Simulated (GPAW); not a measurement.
```
Quasiparticle gap of GeS (puckered monolayer (GeS type)) in GPAW
1.0
     3.93108    0.00000    0.00000
     0.00000    3.71953    0.00000
     0.00000    0.00000   13.20000
Ge S
2 2
Direct
  0.08775 0.00000 0.59092
  0.58775 0.50000 0.40908
  0.51220 0.50000 0.58704
  0.01220 0.00000 0.41296
# method: DFT, LDA, plane waves, PAW (and 1 further level or step)
# program: GPAW 26.7.0
# settings of one run: cutoff 550 eV, GPAW PAW setups 1.2.1 data release, 8×8×1 k-mesh
# cost: 5 runs, 4.8 min in all on 16 MPI ranks of AMD EPYC 7R43, shared host (the runs of this entry)
# notes: Values taken over the cell’s volume include its vacuum. The start is a generated structure, not a measured one. Limits: no spin-orbit coupling. Only 3 of the mesh’s irreducible points were corrected, so a valley elsewhere could overtake. Bands and cutoff are finite, so the gap is not at the basis limit. The miss can reach some tenths of an eV and take either sign; the mesh is an error of its own.
# LDA gap: 1.15 eV, indirect
# G0W0 gap on the mesh: 1.86 eV
# G0W0 gap over the zone (rigid shift): 1.81 eV
# GW settings: 8×8×1 mesh, 145 bands, screening to 48 eV, full frequency, Hilbert transform
# known limits: not at the basis limit; no spin-orbit coupling
```

[Paths, hosts, dates, memory and timing lines, banners, echoed tables and standing remarks are left out of the program output.]

[Logs are printed without paths, hosts, clocks, repeated set-up lines and the standing remarks that a program may print on its own settings, such as how far it seeks lower states.]

[Runs of the session that timed out or met a known fault of the program may be left out.]

[Hosts, paths, dates, database ids (printed as entryN), source tags and the programs' standing remarks are cut or masked in the printed files.]
